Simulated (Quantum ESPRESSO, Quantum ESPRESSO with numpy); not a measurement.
## Mg2SO (invented, alpha-NaFeO2 type): band edges, effective masses and transport

Wanted: the gap, valleys, effective masses and constant-relaxation-time transport of Mg2SO (invented, alpha-NaFeO2 type).

Calculated with Quantum ESPRESSO 7.5; DFT PBE, scalar-relativistic, plane waves, GBRV ultrasoft pseudopotentials.

Most raw output is cut from this account.

### 1. Starting point

It takes space group R-3m (No. 166, trigonal). The conventional cell has a = 3.309 Å, b = 3.309 Å, c = 16.212 Å, α = 90.00°, β = 90.00°, γ = 120.00°. O has 6 Mg at 2.34 Å nearest. S has 6 Mg at 2.34 Å nearest. Nearest to Mg lie 3 O at 2.34 Å and 3 S at 2.34 Å. Farther neighbours and most contacts between anions are not listed.

### 2. A first look on a coarse mesh

A coarse mesh with broad smearing shows cheaply whether there is a gap and how far the cell is from rest. The later settings follow from it.

probe.in reads:

```
&control
   calculation = 'scf'
   prefix = 'x'
   outdir = './tmp'
   pseudo_dir = './pseudo'
   tprnfor = .true.
   tstress = .true.
   verbosity = 'high'
/
&system
   ibrav = 0
   nat = 4
   ntyp = 3
   ecutwfc = 45.0
   ecutrho = 270.0
   occupations = 'smearing'
   smearing = 'gaussian'
   degauss = 0.01
/
&electrons
   conv_thr = 1.0d-07
   mixing_beta = 0.7
   electron_maxstep = 100
/
ATOMIC_SPECIES
 O      15.9990  O.upf
 S      32.0600  S.upf
 Mg     24.3050  Mg.upf
CELL_PARAMETERS angstrom
     1.654629951    0.955301047    5.403999000
    -1.654629951    0.955301047    5.403999000
     0.000000000   -1.910602095    5.403999000
ATOMIC_POSITIONS crystal
 O      0.000000000   0.000000000   0.000000000
 S      0.500000000   0.500000000   0.500000000
 Mg     0.250000000   0.250000000   0.250000000
 Mg     0.750000000   0.750000000   0.750000000
K_POINTS automatic
 6 6 6 0 0 0
```

On the command line:

```bash
$ OMP_NUM_THREADS=1 mpirun -n 4 pw.x -nk 4 -in probe.in > probe.out
```

Wall time 13 s (4 MPI ranks of Arm Neoverse V1, shared host); peak memory 0.1 GiB; 51 s of CPU time.

Numbers from this step:

* free energy: -4182.2163 eV
* energy per atom: -1045.5541 eV
* volume per atom: 12.81 Å³
* pressure: 11.58 GPa
* gap on the ground-state mesh: 3.128 eV

Force by atom:

```csv
atom,x (eV/Å),y (eV/Å),z (eV/Å),size
O1,0.00,0.00,0.00,0.00
S2,0.00,0.00,0.00,0.00
Mg3,0.00,0.00,3.46,3.46
Mg4,0.00,0.00,-3.46,3.46
```

The cell starts compressed (11.6 GPa), and the mesh shows a gap of 3.13 eV.

### 3. Relaxation

Band edges move by tens of meV for each per cent of volume, so cell and ions are relaxed before anything is read from the bands.

relax.in reads:

```
&control
   calculation = 'vc-relax'
   prefix = 'x'
   outdir = './tmp'
   pseudo_dir = './pseudo'
   tprnfor = .true.
   tstress = .true.
   forc_conv_thr = 2.0d-05
   etot_conv_thr = 1.0d-07
   nstep = 40
/
&system
   ibrav = 0
   nat = 4
   ntyp = 3
   ecutwfc = 45.0
   ecutrho = 270.0
   occupations = 'fixed'
   nbnd = 18
/
&electrons
   conv_thr = 1.0d-11
   mixing_beta = 0.7
   electron_maxstep = 100
/
&ions
/
&cell
   press_conv_thr = 0.1
/
ATOMIC_SPECIES
 O      15.9990  O.upf
 S      32.0600  S.upf
 Mg     24.3050  Mg.upf
CELL_PARAMETERS angstrom
     1.654629951    0.955301047    5.403999000
    -1.654629951    0.955301047    5.403999000
     0.000000000   -1.910602095    5.403999000
ATOMIC_POSITIONS crystal
 O      0.000000000   0.000000000   0.000000000
 S      0.500000000   0.500000000   0.500000000
 Mg     0.250000000   0.250000000   0.250000000
 Mg     0.750000000   0.750000000   0.750000000
K_POINTS automatic
 9 9 9 0 0 0
```

On the command line:

```bash
$ OMP_NUM_THREADS=1 mpirun -n 4 pw.x -nk 4 -in relax.in > relax.out
```

It took 5.5 min on 4 MPI ranks; peak memory 0.12 GiB; 22 min of CPU time.

Relaxation path:

| step | energy less that of the first step (eV) | largest force (eV/Å) | volume (Å³) |
| --- | --- | --- | --- |
| 1 | 0.0000 | 3.4644 | 51.25 |
| 2 | -0.5078 | 1.8732 | 54.33 |
| 3 | -0.6968 | 0.5543 | 55.74 |
| 4 | -0.7213 | 0.0984 | 55.45 |
| 5 | -0.7275 | 0.0450 | 54.84 |
| 6 | -0.7290 | 0.0368 | 54.42 |
| 7 | -0.7291 | 0.0079 | 54.35 |
| 8 | -0.7292 | 0.0027 | 54.35 |
| 9 | -0.7292 | 0.0042 | 54.37 |
| 10 | -0.7292 | 0.0012 | 54.38 |
| 11 | -0.7292 | 0.0001 | 54.38 |
| 12 | -0.7308 | 0.0002 | 54.38 |

```
conventional cell, symmetrised  before   after  change
                         a (Å)   3.309   3.365  +1.7 %
                         b (Å)   3.309   3.365  +1.7 %
                         c (Å)  16.212  16.636  +2.6 %
              volume (Å³/atom)   12.81   13.60  +6.1 %
```

The atoms that moved most (Å, as changes of fractional coordinates times the final cell):

```csv
atom,dx,dy,dz,length
Mg4,0.000,0.000,-0.191,0.191
Mg3,0.000,0.000,0.191,0.191
```

This step gave:

* free energy: -4182.9504 eV
* energy per atom: -1045.7376 eV
* volume per atom: 13.60 Å³
* pressure: -0.04300 GPa
* gap on the ground-state mesh: 0.9661 eV

The relaxation ends with a largest force of 2.3e-4 eV/Å.

### 4. Ground state

The self-consistent density of the unstrained cell, on which its band runs build.

scf.in reads:

```
&control
   calculation = 'scf'
   prefix = 'x'
   outdir = './tmp'
   pseudo_dir = './pseudo'
   tprnfor = .true.
   tstress = .true.
/
&system
   ibrav = 0
   nat = 4
   ntyp = 3
   ecutwfc = 45.0
   ecutrho = 270.0
   occupations = 'fixed'
   nbnd = 18
/
&electrons
   conv_thr = 1.0d-12
   mixing_beta = 0.7
   electron_maxstep = 100
/
ATOMIC_SPECIES
 O      15.9990  O.upf
 S      32.0600  S.upf
 Mg     24.3050  Mg.upf
CELL_PARAMETERS angstrom
     1.682589007    0.971443216    5.545207388
    -1.682589007    0.971443216    5.545207388
     0.000000000   -1.942886432    5.545207388
ATOMIC_POSITIONS crystal
 O      0.000000000   0.000000000   0.000000000
 S      0.500000000   0.500000000   0.500000000
 Mg     0.261461713   0.261461713   0.261461713
 Mg     0.738538287   0.738538287   0.738538287
K_POINTS automatic
 9 9 9 0 0 0
```

On the command line:

```bash
$ OMP_NUM_THREADS=1 mpirun -n 4 pw.x -nk 4 -in scf.in > scf.out
```

The job ended after 41 s (4 MPI ranks; peak memory 0.11 GiB; 2.7 min of CPU time).

At this level the gap is 0.97 eV on the k-mesh of the self-consistent run, which can miss the band edges.

### 5. Band mesh and path

A mesh of 12×12×12 points at fixed density shows where the extrema lie and feeds the interpolation.

nscf.in, as its differences from scf.in of step 4:

```diff
@@ -1,3 +1,4 @@
 &control
-   calculation = 'scf'
+  verbosity = 'high'
+   calculation = 'nscf'
    prefix = 'x'
@@ -5,6 +6,5 @@
    pseudo_dir = './pseudo'
-   tprnfor = .true.
-   tstress = .true.
 /
 &system
+  nbnd = 26
    ibrav = 0
@@ -15,5 +15,6 @@
    occupations = 'fixed'
-   nbnd = 18
 /
 &electrons
+  diago_full_acc = .true.
+  diago_thr_init = 1.0d-9
    conv_thr = 1.0d-12
@@ -36,2 +37,2 @@
 K_POINTS automatic
- 9 9 9 0 0 0
+ 12 12 12 0 0 0
```

On the command line:

```bash
$ OMP_NUM_THREADS=1 mpirun -n 4 pw.x -nk 4 -in nscf.in > nscf.out
```

The job ended after 52 s (4 MPI ranks; peak memory 0.08 GiB).

This step gave:

```
gap on the band mesh : 0.9662 eV
```

### 6. Bands along a path

Eigenvalues along a path through the zone show the dispersion between the points of the mesh.

A path through the symmetry points, for the eye.

bands.in, as its differences from nscf.in of step 5:

```diff
@@ -2,3 +2,3 @@
   verbosity = 'high'
-   calculation = 'nscf'
+   calculation = 'bands'
    prefix = 'x'
@@ -36,3 +36,12 @@
  Mg     0.738538287   0.738538287   0.738538287
-K_POINTS automatic
- 12 12 12 0 0 0
+K_POINTS crystal
+ 59
+   0.000000000  0.000000000  0.000000000 1
+   0.062500000  0.062500000  0.062500000 1
+   0.125000000  0.125000000  0.125000000 1
+   0.187500000  0.187500000  0.187500000 1
+   0.250000000  0.250000000  0.250000000 1
+   0.312500000  0.312500000  0.312500000 1
+   0.375000000  0.375000000  0.375000000 1
+   0.437500000  0.437500000  0.437500000 1
+      [... 51 more points cut here ...]
```

On the command line:

```bash
$ OMP_NUM_THREADS=1 mpirun -n 4 pw.x -nk 4 -in bands.in > bands.out
```

It took 17 s on 4 MPI ranks; peak memory 0.08 GiB; 67 s of CPU time.

The electronic bands at the labelled points (eV, zero at the Fermi or highest occupied level of the dense run; v1 is the highest filled band, c1 the lowest empty one):

| point | v4 | v3 | v2 | v1 | c1 | c2 | c3 |
| --- | --- | --- | --- | --- | --- | --- | --- |
| Γ | -2.88 | -1.59 | 0.00 | 0.00 | 0.97 | 5.87 | 8.28 |
| halfway | -2.87 | -2.59 | -0.03 | -0.03 | 1.95 | 5.95 | 7.41 |
| T | -2.87 | -2.87 | -0.05 | -0.05 | 2.94 | 6.00 | 6.14 |
| halfway | -3.33 | -2.82 | -2.33 | -1.18 | 4.41 | 5.64 | 6.46 |
| H2 | -4.25 | -3.65 | -2.73 | -2.29 | 4.44 | 5.57 | 5.65 |
| jump to H0 | -4.25 | -3.65 | -2.73 | -2.29 | 4.44 | 5.57 | 5.65 |
| halfway | -4.11 | -3.73 | -2.69 | -2.34 | 4.94 | 6.10 | 6.16 |
| L | -3.55 | -3.34 | -3.17 | -1.26 | 4.42 | 5.39 | 5.42 |
| halfway | -3.12 | -2.91 | -1.99 | -0.71 | 3.09 | 5.71 | 6.53 |
| Γ | -2.88 | -1.59 | 0.00 | 0.00 | 0.97 | 5.87 | 8.28 |
| halfway | -3.42 | -3.31 | -2.12 | -1.26 | 3.55 | 5.66 | 7.48 |
| S0 | -4.50 | -3.65 | -2.77 | -2.31 | 4.54 | 5.53 | 5.68 |
| jump to S2 | -4.50 | -3.65 | -2.77 | -2.31 | 4.54 | 5.53 | 5.68 |
| halfway | -3.90 | -2.87 | -2.20 | -2.05 | 3.44 | 4.96 | 6.31 |
| F | -3.40 | -2.96 | -1.92 | -1.14 | 2.91 | 4.56 | 4.71 |
| halfway | -3.15 | -2.96 | -1.78 | -0.65 | 2.98 | 5.55 | 6.38 |
| Γ | -2.88 | -1.59 | 0.00 | 0.00 | 0.97 | 5.87 | 8.28 |

On this path the gap is direct, 0.97 eV, with the valence top at Γ and the conduction bottom at Γ.

### 7. Effective masses

Central differences along 13 directions give the curvature at each extremum. Two step lengths are used, which the caption names.

bands.in, as its differences from that of step 6:

```diff
@@ -37,11 +37,11 @@
 K_POINTS crystal
- 59
+ 106
    0.000000000  0.000000000  0.000000000 1
-   0.062500000  0.062500000  0.062500000 1
-   0.125000000  0.125000000  0.125000000 1
-   0.187500000  0.187500000  0.187500000 1
-   0.250000000  0.250000000  0.250000000 1
-   0.312500000  0.312500000  0.312500000 1
-   0.375000000  0.375000000  0.375000000 1
-   0.437500000  0.437500000  0.437500000 1
-      [... 51 more points cut here ...]
+   0.002142339 -0.002142339  0.000000000 1
+   0.001236880  0.001236880 -0.002473760 1
+   0.007060377  0.007060377  0.007060377 1
+   0.002389469 -0.000640256 -0.001749212 1
+   0.000640256 -0.002389469  0.001749212 1
+   0.006507303  0.003477578  0.004992441 1
+  -0.003477578 -0.006507303 -0.004992441 1
+      [... 98 more points cut here ...]
```

Wall time 28 s (4 MPI ranks); peak memory 0.08 GiB.

Numbers from this step:

```yaml
gap: 0.9662 eV
least_direct_gap_at_the_extrema: 0.9662 eV
```

Principal masses from central differences at 0.008 and 0.03 1/Å; none where several bands meet, where no mass tensor could be fitted or where the gap at the point is too small for a parabola; 0.04 and 0.08 1/Å away from Γ, extrapolated to zero step, since the plane-wave count jumps with k. Band extrema:

```csv
band,point,k1,k2,k3,valleys in the zone,degeneracy,E - E_VBM (eV),direct gap there (eV),m1 (m_e),m2 (m_e),m3 (m_e),DOS mass of one valley (m_e),conductivity mass (m_e),non-parabolicity (1/eV)
conduction,Γ,0,0,0,1,1,0.9662,0.9662,0.212,0.304,0.304,0.27,0.266,-
valence,Γ,0,0,0,1,2,0,0.9662,-,-,-,-,-,-
```

Cartesian directions of the cell. Directional masses, by row:

```
      band  point  branch from the edge  offset from the edge (eV)  m along 100 (m_e)  m along 010 (m_e)  m along 001 (m_e)  m along 110 (m_e)  m along 101 (m_e)  m along 011 (m_e)  m along 111 (m_e)
conduction      Γ                     1                          0              0.304              0.304              0.212              0.304               0.25               0.25              0.265
   valence      Γ                     1                          0               1.12               1.12               9.63               1.12               2.02               2.37               1.48
   valence      Γ                     2                          0              0.199              0.199               9.63              0.199               0.39               0.38                0.3
```

Band alignment, in eV, zero at the valence-band maximum:

|  | energy (eV) |
| --- | --- |
| conduction Γ | 0.97 |
| valence Γ | 0.00 |
| valence Γ | 0.00 |

The refined gap is 0.966 eV, within a few meV of the value on the ground-state mesh.

### 8. Transport from the interpolated bands

The bands are interpolated by star functions and summed on a fine mesh. With rigid bands and one relaxation time τ, the Seebeck coefficient is free of τ and the conductivities scale with it.

This step: DFT PBE, scalar-relativistic, plane waves, GBRV ultrasoft pseudopotentials (Quantum ESPRESSO with numpy post-processing).

This step gave:

| Property | Result |
| --- | --- |
| hole density-of-states mass at 300 K | 3.05 m_e, all valleys |
| electron density-of-states mass at 300 K | 0.274 m_e, all valleys; rough where light |
| gap used | 0.9662 eV |

(Part 1 of 2 ends here.)

[Launcher and loader lines and one remark on files are left out of these logs.]

[Logs are printed without paths, hosts, clocks, repeated set-up lines and the standing remarks that a program may print on its own settings, such as how far it seeks lower states.]

[Hosts, paths, dates, database ids (printed as entryN), source tags and the programs' standing remarks are cut or masked in the printed files.]
